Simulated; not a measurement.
# Nb chain started as a strip of triangles: period, moment and channels by functional, part 2 of 4

How many channels does the Nb chain started as a strip of triangles carry, and how sure is the answer?

DFT PBE, plane waves, PAW; relaxation of a chain's period (the session's first sound run).

So far. Step 2 (Relaxation of atoms and period, level PBE, cutoff 420 …): The cell's length comes to 2.836 Å with no moment.

### 3. Bands of the perfect wire, level PBE, cutoff 420 eV

This step: DFT PBE, plane waves, PAW; channels and complex bands of a perfect chain.

At the relaxed period the Bloch states of the perfect chain are found at each energy: those that move forward count the open channels, and those that decay describe how a disturbance dies away inside the wire itself. An energy step of 0.035 eV is under the 0.039 eV that the program asks for its thermal average at 300 K.

The input, input.yaml:

```yaml
crystal:
  lattice:
    - [9.0, 0.0, 0.0]
    - [0.0, 7.5, 0.0]
    - [0.0, 0.0, 2.8360862993]
  atoms:
    - { symbol: Nb, position: [0.392091268, 0.5, 0.0] }
    - { symbol: Nb, position: [0.607908732, 0.5, 0.5] }
kpoints:
  mp_grid: { grid: [1, 1, 29] }
  band_path: { path: ["Γ", Z], npoints: 60 }
scf:
  occupations: { method: fermi_dirac, width: 0.05 }
hamiltonian:
  xc: pbe
output:
  transmission:
    e_range: [-2, 2]
    de: 0.035
    kmesh: [1, 1]
    reduced_basis: true
    leads: [[0, 0]]
  dos: { projected: true, e_range: [-6, 4] }
  write_potential: true
  write_density: true
  volumetric_format: npy
  elf: true
```

Started as:

```
dft run input.yaml --threads 4 --pin off --max-ram 8192MiB --backend cpu --events-out ev --progress --plain --runs-dir out
```

Numbers of over 12 decimals in the logs are rounded to 6 here.

What it wrote:

```text
[...]
Crystal: 2 atoms, lattice volume = 191.436 Å³
Basis set: ecut = 420 eV, 3755 PW (Γ)
Bands: 17, of which v1, the nominal top of the filled ones, is band 13 counted from 1 (12 counted from 0)
Symmetry: 8 space group operations
[...]
k-points: 15 of 29
[...]
SCF iter   1: F=—  HF=-9098.968054 eV  |F-HF|=—  |Δ(HF+E_count)|=         —  Δρ=6.05e-3  dr2=6.39e-2  ethr=1.77e-3  ⟨swp⟩=5.5  Hψ=1243  notcnv=0
[...]
SCF iter   7: F=-9098.969427 eV  HF=-9098.969427 eV  |F-HF|=1.26e-8  |Δ(HF+E_count)|=   6.50e-7  Δρ=4.25e-6  dr2=7.46e-8  ethr=3.85e-10  ⟨swp⟩=4.2  Hψ=821  notcnv=0
SCF 1 converged in 7 iterations: F = -9098.969427 eV  dr2 = 7.46e-8
[...]
NSCF: frozen V_eff on 61 k-points
transmission: 4 of 24 steps passed
transmission: 8 of 24 steps passed
[...]
transmission: 24 of 24 steps passed
WARN: The output density's exchange-correlation potential varies sharply where the density is thin. Do not read a vacuum level from v_tot or v_xc, or from such a field of the output density. On a cell that repeats whose density bears no net charge and no dipole along the vacuum's axis use v_es (v_loc + v_h of the components); under efield.dipole_correction with no amplitude use v_es + v_field, which holds any externa [...]
SCF converged after 7 iterations
Free energy (F): -9098.969427 eV
[...]
Internal energy: -9098.955205 eV  (E = F + TS)
E sigma→0 (E₀):  -9098.962316 eV
Entropy (-TS):   -0.014221 eV (-7.111 meV/atom)
Fermi energy:    0.726915 eV
[...]
--- Band table (eV; the first three rows and the last of 15) ---
  k-point 0: bands = [... 9 lower, -2.3448, -0.7646, -0.4992, 0.7584, 0.8126, 1.4555, 1.8574, 2.1134]
  k-point 1: bands = [... 9 lower, -2.3012, -0.7612, -0.4809, 0.5101, 1.0397, 1.4815, 1.7755, 2.1004]
  k-point 2: bands = [... 9 lower, -2.1723, -0.7520, -0.4266, 0.2287, 1.2623, 1.5600, 1.5696, 2.0622]
  k-point 14: bands = [... 9 lower, -1.2466, -1.1908, -1.0134, 1.9633, 2.1657, 2.6266, 2.6674, 2.8774]
--- Transmission ---
  basis      : 595 plane waves across, 4 finite elements along
  points     : 1, standing for a mesh of 1 x 1
  filling    : by the input's occupations and mesh, since the crystals that have channels conduct as metals do. If one of these is a semiconductor, that mesh has misplaced its level
  energies   : 115 from -2.000000 to 1.990000 eV about the Fermi level, 0.035000 eV apart; the leads are filled to 0.000000 eV, and channels, transmission and decay are at -0.005000 eV
  crystal 0  : Nb2, at the sites [0, 0], period 2.8361 Å: whole cells are its period
    offset         : up to 0.0000 Å between an atom of the period and one for which it stands
    filled         : 17.0 meV under the level at which it is neutral
    channels       : 4.000000e0 a spin
    conductance    : 4.3692e14 S/m² at 300 K; may be off by some 0.0 % by where its bands' edges are placed, 2.8 % from the distance to neutral
```

Elapsed: 35 s, on 4 threads of Arm Neoverse V2, shared host; peak memory 0.69 GiB; 2.1 min of CPU time.

In the SCF lines HF is the Harris–Foulkes energy and dr2 the Hartree energy of the density residual, in eV; the loop may stop once dr2 is under the threshold and the program's other checks hold. Hψ counts applications of the Hamiltonian.

Numbers from this step:

```
energy at zero smearing                                  : -9098.9623 eV
channels at the energy nearest the Fermi level, one spin : 4
conductance of the lead as this run defines it           : 3.806 G₀
band gap                                                 : 0 eV
```

Table of open channels of the lead, one spin by energy, zero at the Fermi level:

energy (eV), open channels of the lead, one spin and a bar from the least value:
```
   -2.000       2.00 
   -1.790       4.00 ##########
   -1.615       4.00 ##########
   -1.405       3.00 #####
   -1.195       6.00 ####################
   -0.985       6.00 ####################
   -0.810       6.00 ####################
   -0.600       4.00 ##########
   -0.390       4.00 ##########
   -0.215       4.00 ##########
   -0.005       4.00 ##########
    0.205       4.00 ##########
    0.415       4.00 ##########
    0.590       4.00 ##########
    0.800       5.00 ###############
    1.010       7.00 #########################
    1.185       8.00 ##############################
    1.395       7.00 #########################
    1.605       4.00 ##########
    1.815       6.00 ####################
```

The slowest values at each energy, most degenerate partners merged, listed up to 1.5 1/Å. Im kz of the slowest decaying states against energy, zero at the Fermi level:

| energy (eV) | decay 1 (Å⁻¹) | decay 2 (Å⁻¹) | decay 3 (Å⁻¹) | decay 4 (Å⁻¹) |
| --- | --- | --- | --- | --- |
| -2.000 | 0.0100 | 0.0541 | 0.487 | 0.594 |
| -1.790 | 0.0919 | 0.418 | 0.493 | 0.802 |
| -1.615 | 0.0857 | 0.348 | 0.359 | 0.771 |
| -1.405 | 0.0407 | 0.187 | 0.238 | 0.733 |
| -1.195 | 0.320 | 0.693 | 0.832 | 1.07 |
| -0.985 | 0.368 | 0.651 | 0.794 | 1.05 |
| -0.810 | 0.388 | 0.615 | 0.761 | 1.02 |
| -0.600 | 0.0345 | 0.399 | 0.568 | 0.718 |
| -0.390 | 0.0595 | 0.400 | 0.518 | 0.673 |
| -0.215 | 0.0959 | 0.394 | 0.474 | 0.632 |
| -0.005 | 0.128 | 0.381 | 0.415 | 0.580 |
| 0.205 | 0.137 | 0.349 | 0.359 | 0.523 |
| 0.415 | 0.131 | 0.268 | 0.329 | 0.462 |
| 0.590 | 0.115 | 0.177 | 0.294 | 0.408 |
| 0.800 | 0.0733 | 0.234 | 0.344 | 0.758 |
| 1.010 | 0.118 | 0.284 | 0.713 | 0.838 |
| 1.185 | 0.0593 | 0.233 | 0.67 | 0.809 |
| 1.395 | 0.0615 | 0.118 | 0.161 | 0.609 |
| 1.605 | 0.0120 | 0.0513 | 0.138 | 0.324 |
| 1.815 | 0.0301 | 0.131 | 0.441 | 0.698 |

Electronic bands along the path, in eV, zero at the Fermi level:

| point | band 10 | band 11 | band 12 | band 13 | band 14 | band 15 | band 16 | band 17 |
| --- | --- | --- | --- | --- | --- | --- | --- | --- |
| Γ | -3.07 | -1.49 | -1.23 | 0.03 | 0.09 | 0.73 | 1.13 | 1.39 |
| halfway | -1.55 | -1.21 | -1.12 | -0.76 | -0.42 | 1.08 | 1.16 | 1.44 |
| Z | -1.99 | -1.83 | -1.83 | 1.35 | 1.35 | 1.94 | 1.94 | 2.26 |

The electronic bands as a text plot (rows in eV):

```
    2.1 |                                                    ****
    1.9 |                                      ******************
    1.6 |                     ***     *********    **********
    1.4 |*************    ****   *****        ************   ****
    1.1 |*****        ************************ **** **      ****
    0.9 |   **************             ********   **    ****
    0.6 |***    ******                           *   ***
    0.4 |  *****      **                       **  **
    0.1 |**             ****                 ** ***
   -0.1 | ***               ***            *****
   -0.4 |    ****              *** *********
   -0.6 |        ****        ********  ** ******
   -0.9 |            ********        *****      ***
   -1.2 |*************  *****       **  ****       ****
   -1.4 |****************************       *****      ****
   -1.7 |                      ***  ************ ******    *****
   -1.9 |                    **                 *****************
   -2.2 |                 ***   ****************************
   -2.4 |              ***   ***
   -2.7 |          ****    **
   -2.9 |   *******     ***
   -3.2 |***          **
   -3.4 |         ****
   -3.7 |*********
         Γ                                                      Z
```

Electrostatic potential energy in the ca plane at fractional y = 0.500, with atoms of Nb within 0.2 Å of it. With pseudopotentials it is smooth inside the atoms' cores, unlike the true potential.

Ten even steps from '0' (-82 eV) to '9' (4 eV), each cell a mean:
```
999999999999999
999999999999999
999999999999999
999999999999999
999999999999999
999999999999999
999988777788999
999875433457899
998642000024689
998641000014689
998764222246789
888887766778888
445678888887654
001367899876310
000257899875200
112468999986421
566789999998766
889999999999998
999999999999999
999999999999999
999999999999999
999999999999999
999999999999999
999999999999999
```
Columns run along c (2.8 Å; values clipped at the 3rd and 97th percentile), rows up along a (9.0 Å). Atoms in or near the plane, at fractional coordinates: Nb at (0.00, 0.39), Nb at (0.50, 0.61).

Valence density in the ca plane at fractional y = 0.500, with atoms of Nb within 0.2 Å of it. It is the smooth field of the valence electrons, not physical close to the nuclei.

Ten even steps from '0' (0.0 e/Å³) to '9' (5.1 e/Å³), each cell a mean:
```
000000000000000
000000000000000
000000000000000
000000000000000
000000000000000
000000000000000
000000111100000
000123566532100
000248999984200
001258999985210
001135677653110
111111222211111
543211111111234
998531000013589
999731000013799
987421000012478
322100000000122
000000000000000
000000000000000
000000000000000
000000000000000
000000000000000
000000000000000
000000000000000
```
Columns run along c (2.8 Å), rows up along a (9.0 Å). Atoms in or near the plane, at fractional coordinates: Nb at (0.00, 0.39), Nb at (0.50, 0.61).

ELF in the ca plane at fractional y = 0.500, with atoms of Nb within 0.2 Å of it. It is the smooth field of the valence electrons, not physical close to the nuclei.

Ten even steps from '_' (0.00) to '@' (0.76), each cell a mean:
```
______________________________
______________________________
::::::....................::::
====----::::........::::----==
++++====--::........::--====++
**++++==--::::....::::--==++++
++++==--====++++++++====--==++
==----==##@@@@@@@@@@@@##==----
--::--**@@@@##====##@@@@**--::
==----++%%@@##----##@@%%++----
++++====##%%%%%%%%%%%%##====++
==========++++++++++++========
######**======++++======**####
**##@@@@**==--====--==**@@@@##
..==%%@@##==::----::==##@@%%==
%%@@@@@@##==::----::==##@@@@@@
%%####**==--========--==**####
::::------==++****++==------::
....::::--==++****++==--::::..
....::::--====++++====--::::..
........::::--------::::......
__________............________
______________________________
______________________________
```
Columns run along c (2.8 Å), rows up along a (9.0 Å). Atoms in or near the plane, at fractional coordinates: Nb at (0.00, 0.39), Nb at (0.50, 0.61).

By hand: the program gives 4.3692 × 10^14 S/m² over the cell's cross-section of 67.50 Å² = 6.750 × 10^-19 m², so one cell conducts 2.949 × 10^-4 S. Divided by G0 = 2e²/h = 7.748 × 10^-5 S this is 3.81 G0, a resistance of 3.39 kΩ.

At the computed energy nearest the Fermi level there are 4 channels a spin, and the thermal average gives 3.81 G₀.

### 4. Relaxation of atoms and period

This step: DFT PBEsol, plane waves, PAW; relaxation of a chain's period.

The relaxation is repeated under another functional. PBEsol weakens PBE's gradient terms and usually lands between LDA and PBE.

The input, input.yaml:

```yaml
crystal:
  lattice:
    - [9.0, 0.0, 0.0]
    - [0.0, 7.5, 0.0]
    - [0.0, 0.0, 3.20948]
  atoms:
    - { symbol: Nb, position: [0.347662222, 0.5, 0.0], spin: 2.0 }
    - { symbol: Nb, position: [0.652337778, 0.5, 0.5], spin: 2.0 }
magnetization:
  spin_polarized: true
kpoints:
  mp_grid: { grid: [1, 1, 25] }
scf:
  occupations: { method: fermi_dirac, width: 0.05 }
hamiltonian:
  xc: pbesol
relax:
  cell: { fix: [a, b, alpha, beta, gamma] }
  max_steps: 60
```

What it wrote:

```text
[...]
Crystal: 2 atoms, lattice volume = 216.640 Å³
Basis set: ecut = 420 eV, 4257 PW (Γ), exchange–correlation on 128×108×48 points (8 copies of the dense FFT grid, shifted against one another)
Bands: 19, of which v1, the nominal top of the filled ones, is band 13 counted from 1 (12 counted from 0)
Symmetry: 8 space group operations
[...]
-0.000000      -0.000000      -0.025521
  P = ⅓ Tr σ = -0.1009 GPa (-1.009 kbar)
--- Relaxed structure (8 steps of the walk, 8 accepted, 1 SCFs on fresh bases) ---
[...]
cell:  # Å, volume = 188.0189 Å³
    - [9.0, 0.0, 0.0]
    - [0.0, 7.5, 0.0]
    - [0.0, 0.0, 2.785465]
  atoms:
    - { symbol: Nb, position: [0.392406, 0.500000, 0.0] }
    - { symbol: Nb, position: [0.607594, 0.500000, 0.5] }
[key lines of the parts left out:]
SCF converged after 7 iterations
Magnetization: 0.0000 μB (13.0000 up, 13.0000 down)
Free energy (F): -8984.757434 eV
Fermi energy:    0.744383 eV
```

Wall time 20 s (4 threads); peak memory 0.52 GiB; 74 s of CPU time.

Relaxation path:

| step | energy less that of the first step (eV) | largest force component (eV/Å) | pressure (GPa) | volume (Å³) |
| --- | --- | --- | --- | --- |
| 1 | 0.0000 | 3.1618 | -5.39 | 216.64 |
| 2 | -1.9392 | 4.5408 | -5.47 | 210.55 |
| 3 | -3.4492 | 1.7789 | -2.90 | 207.94 |
| 4 | -3.6984 | 1.5854 | 0.15 | 197.18 |
| 5 | -3.8643 | 0.0125 | 0.02 | 186.51 |
| 6 | -3.8655 | 0.0667 | -0.14 | 187.80 |
| 7 | -3.8656 | 0.0235 | -0.07 | 187.93 |
| 8 | -3.8656 | 0.0067 | -0.10 | 188.02 |
| 9* | -3.8652 | 0.0064 | -0.10 | 188.02 |

Relaxation steps marked * repeat the geometry before them on a plane-wave basis chosen anew for their cell, so energy and pressure can jump there.

The run keeps the 8 symmetry operations that it works with, so distortions that break them were not tested.

| cell as run | before | after | change |
| --- | --- | --- | --- |
| c (Å) | 3.209 | 2.785 | -13.2 % |

The atoms that moved most (Å, along periodic axes as changes of fractional coordinates times the final cell, across vacuum about the mean position):

| atom | dx | dy | dz | length |
| --- | --- | --- | --- | --- |
| Nb1 | 0.403 | 0.000 | 0.000 | 0.403 |
| Nb2 | -0.403 | 0.000 | 0.000 | 0.403 |

The relaxed structure:

```
Nb
1.0
     9.00000    0.00000    0.00000
     0.00000    7.50000    0.00000
     0.00000    0.00000    2.78546
Nb
2
Direct
  0.39241 0.50000 0.00000
  0.60759 0.50000 0.50000
```

The cell's length comes to 2.785 Å, -1.8 % against the first run, with no moment. That is -13 % against the start, more than a small adjustment.

The cell shrank by 13.2 % in its periodic edges. First to last step the energy falls by 3.865 eV, across changes of basis; the largest move, 0.40 Å, is that of Nb1 and 1 other atom alike.

### 5. The wire at its relaxed period, level PBEsol, cutoff 420 eV

This step: DFT PBEsol, plane waves, PAW; channels and complex bands of a perfect chain.

The channels are counted again under PBEsol, at the period that it gave.

The input, input.yaml:

```yaml
crystal:
  lattice:
    - [9.0, 0.0, 0.0]
    - [0.0, 7.5, 0.0]
    - [0.0, 0.0, 2.7854648693]
  atoms:
    - { symbol: Nb, position: [0.392406442, 0.5, 0.0] }
    - { symbol: Nb, position: [0.607593558, 0.5, 0.5] }
kpoints:
  mp_grid: { grid: [1, 1, 29] }
  band_path: { path: ["Γ", Z], npoints: 60 }
scf:
  occupations: { method: fermi_dirac, width: 0.05 }
hamiltonian:
  xc: pbesol
output:
  transmission:
    e_range: [-2, 2]
    de: 0.035
    kmesh: [1, 1]
    reduced_basis: true
    leads: [[0, 0]]
  dos: { projected: true, e_range: [-6, 4] }
```

What it wrote:

```text
[...]
Crystal: 2 atoms, lattice volume = 188.019 Å³
Basis set: ecut = 420 eV, 3695 PW (Γ)
Bands: 17, of which v1, the nominal top of the filled ones, is band 13 counted from 1 (12 counted from 0)
Symmetry: 8 space group operations
[...]
k-points: 15 of 29
[...]
k-point 14: bands = [... 9 lower, -1.4168, -1.3697, -1.1857, 1.9901, 2.2059, 2.7166, 2.7659, 2.8643]
--- Transmission ---
  basis      : 595 plane waves across, 4 finite elements along
  points     : 1, standing for a mesh of 1 x 1
[...]
crystal 0  : Nb2, at the sites [0, 0], period 2.7855 Å: whole cells are its period
[...]
filled         : 23.7 meV under the level at which it is neutral
    channels       : 4.000000e0 a spin
[...]
[key lines of the parts left out:]
SCF converged after 7 iterations
Free energy (F): -8984.763162 eV
Fermi energy:    0.711610 eV
```

The job ended after 43 s (4 threads; peak memory 0.78 GiB; 2.5 min of CPU time).

At the computed energy nearest the Fermi level there are 4 channels a spin, and the thermal average gives 3.89 G₀.

For the conductance of the lead as this run defines it, step 3 gave 3.81 G₀; this run, with PBEsol and another cell, gives 3.89 G₀ (+2 %).

### 6. Relaxation of atoms and period, cutoff 500 eV

This step: DFT r2SCAN, plane waves, PAW; relaxation of a chain's period.

The relaxation is repeated under another functional. r2SCAN also reads the kinetic-energy density; it often gives larger moments and wider gaps than PBE, at a higher cost. Against the first PBE run of this kind, the cutoff is 500 eV against 420.

The input, input.yaml:

```yaml
crystal:
  lattice:
    - [9.0, 0.0, 0.0]
    - [0.0, 7.5, 0.0]
    - [0.0, 0.0, 3.20948]
  atoms:
    - { symbol: Nb, position: [0.347662222, 0.5, 0.0], spin: 2.0 }
    - { symbol: Nb, position: [0.652337778, 0.5, 0.5], spin: 2.0 }
magnetization:
  spin_polarized: true
kpoints:
  mp_grid: { grid: [1, 1, 25] }
scf:
  occupations: { method: fermi_dirac, width: 0.05 }
hamiltonian:
  xc: r2scan
relax:
  cell: { fix: [a, b, alpha, beta, gamma] }
  max_steps: 60
```

What it wrote:

```text
[...]
Crystal: 2 atoms, lattice volume = 216.640 Å³
Basis set: ecut = 500 eV, 5505 PW (Γ), exchange–correlation on 288×240×96 points (64 copies of the dense FFT grid, shifted against one another)
Bands: 19, of which v1, the nominal top of the filled ones, is band 13 counted from 1 (12 counted from 0)
Symmetry: 8 space group operations
[...]
0.000000      -0.470304       0.000000
        0.000000       0.000000      -0.007172
  P = ⅓ Tr σ = -0.1430 GPa (-1.430 kbar)
--- Relaxed structure (9 steps of the walk, 8 accepted, 1 SCFs on fresh bases) ---
[...]
cell:  # Å, volume = 191.4358 Å³
    - [9.0, 0.0, 0.0]
    - [0.0, 7.5, 0.0]
    - [0.0, 0.0, 2.836086]
  atoms:
    - { symbol: Nb, position: [0.393604, 0.5, 0.0] }
    - { symbol: Nb, position: [0.606396, 0.5, 0.5] }
[key lines of the parts left out:]
SCF converged after 10 iterations
Magnetization: -0.0000 μB (13.0000 up, 13.0000 down)
Free energy (F): -9121.344883 eV
Fermi energy:    0.758457 eV
```

Run time: 2.3 min. Hardware: 4 threads; peak memory 0.97 GiB.

The steps of the relaxation:

| step | energy less that of the first step (eV) | largest force component (eV/Å) | pressure (GPa) | volume (Å³) |
| --- | --- | --- | --- | --- |
| 1 | 0.0000 | 1.7586 | -3.23 | 216.64 |
| 2 | -1.1870 | 4.4447 | -5.33 | 207.89 |
| 3 | -1.9210 | 3.4445 | -4.47 | 198.09 |
| 4 | -2.8879 | 1.0664 | -0.77 | 187.49 |
| 5 | -2.6545 | 2.2937 | 1.00 | 197.42 |
| 6 | -2.9408 | 0.0080 | -0.01 | 190.31 |
| 7 | -2.9417 | 0.0586 | -0.14 | 191.84 |
| 8 | -2.9420 | 0.0111 | -0.14 | 191.42 |
| 9 | -2.9420 | 0.0001 | -0.14 | 191.44 |
| 10* | -2.9405 | 0.0001 | -0.14 | 191.44 |

Relaxation steps marked * repeat the geometry before them on a plane-wave basis chosen anew for their cell, so energy and pressure can jump there. Relaxation step 5 was tried and not accepted.

Forces are held to the 8 operations that the run works with; a distortion that breaks them can't arise in this run.

| cell as run | before | after | change |
| --- | --- | --- | --- |
| c (Å) | 3.209 | 2.836 | -11.6 % |

The atoms that moved most (Å, along periodic axes as changes of fractional coordinates times the final cell, across vacuum about the mean position):

| atom | dx | dy | dz | length |
| --- | --- | --- | --- | --- |
| Nb1 | 0.413 | 0.000 | 0.000 | 0.413 |
| Nb2 | -0.413 | 0.000 | 0.000 | 0.413 |

Final coordinates:

```xyz
2
Lattice="9.0000 0.0000 0.0000 0.0000 7.5000 0.0000 0.0000 0.0000 2.8361" Properties=species:S:1:pos:R:3
Nb    3.5424    3.7500    0.0000
Nb    5.4576    3.7500    1.4180
```

The cell's length comes to 2.836 Å, -0.0 % against the first run, with no moment.

[end of part 2 of 4]

[Logs are printed without paths, hosts, clocks, repeated set-up lines and the standing remarks that a program may print on its own settings, such as how far it seeks lower states.]

[Hosts, paths, dates, database ids (printed as entryN), source tags and the programs' standing remarks are cut or masked in the printed files.]
